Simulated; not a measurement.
Computed results, one entry a study.

```
Simulated STM of Ta2NOF MXene, 2 layers, AA
1.0
     3.11190    0.00000    0.00000
    -1.55595    2.69499    0.00000
     0.00000    0.00000   28.43518
F Ta N O
2 4 2 2
Direct
  0.33333 0.66667 0.29893
  0.33333 0.66667 0.53891
  0.66667 0.33333 0.34747
  0.33333 0.66667 0.42574
  0.66667 0.33333 0.58601
  0.33333 0.66667 0.66481
  0.00000 0.00000 0.38395
  0.00000 0.00000 0.62296
  0.66667 0.33333 0.46254
  0.66667 0.33333 0.70107
# method: plane-wave DFT, LDA, built-in PAW; Tersoff-Hamann images (and 1 further level or step)
# program: unnamed code
# settings of one run: cutoff 600 eV, 24×24×1 k-mesh, Fermi-Dirac occupations, smearing width 0.05 eV, surface Ta2NOF MXene, 2 layers, AA, biases (-1.2, -2, -2.8, 1.2, 2, 2.8) V, heights (3.5) Å
# cost: 4 runs, 19 min in all on 2 threads of Arm Neoverse N1, shared host (the runs of this entry)
# notes: The program’s warnings: xc potential rough in thin density. The main runs have no spin polarisation; a magnetic state could lie lower and would change these results. Spin-orbit coupling is left out, which matters for the bands of elements this heavy. The MXene’s terminations sit over the metal atoms of its far layer; the site over carbon or nitrogen, which some compounds prefer, was not run.
# work function: 5.22 eV
# filled states, sample bias -1.2 V, setpoint the mean density at 3.5 Å: corrugation 0.19 Å, highest over O
# filled states, sample bias -2 V, setpoint the mean density at 3.5 Å: corrugation 0.17 Å, highest over O
# filled states, sample bias -2.8 V, setpoint the mean density at 3.5 Å: corrugation 0.18 Å, highest over O
# empty states, sample bias +1.2 V, setpoint the mean density at 3.5 Å: corrugation 0.20 Å, highest over Ta
# empty states, sample bias +2 V, setpoint the mean density at 3.5 Å: corrugation 0.17 Å, highest over Ta
# empty states, sample bias +2.8 V, setpoint the mean density at 3.5 Å: corrugation 0.017 Å, highest over Ta
```

[Logs are printed without paths, hosts, clocks, repeated set-up lines and the standing remarks that a program may print on its own settings, such as how far it seeks lower states.]

[Hosts, paths, dates, database ids (printed as entryN), source tags and the programs' standing remarks are cut or masked in the printed files.]
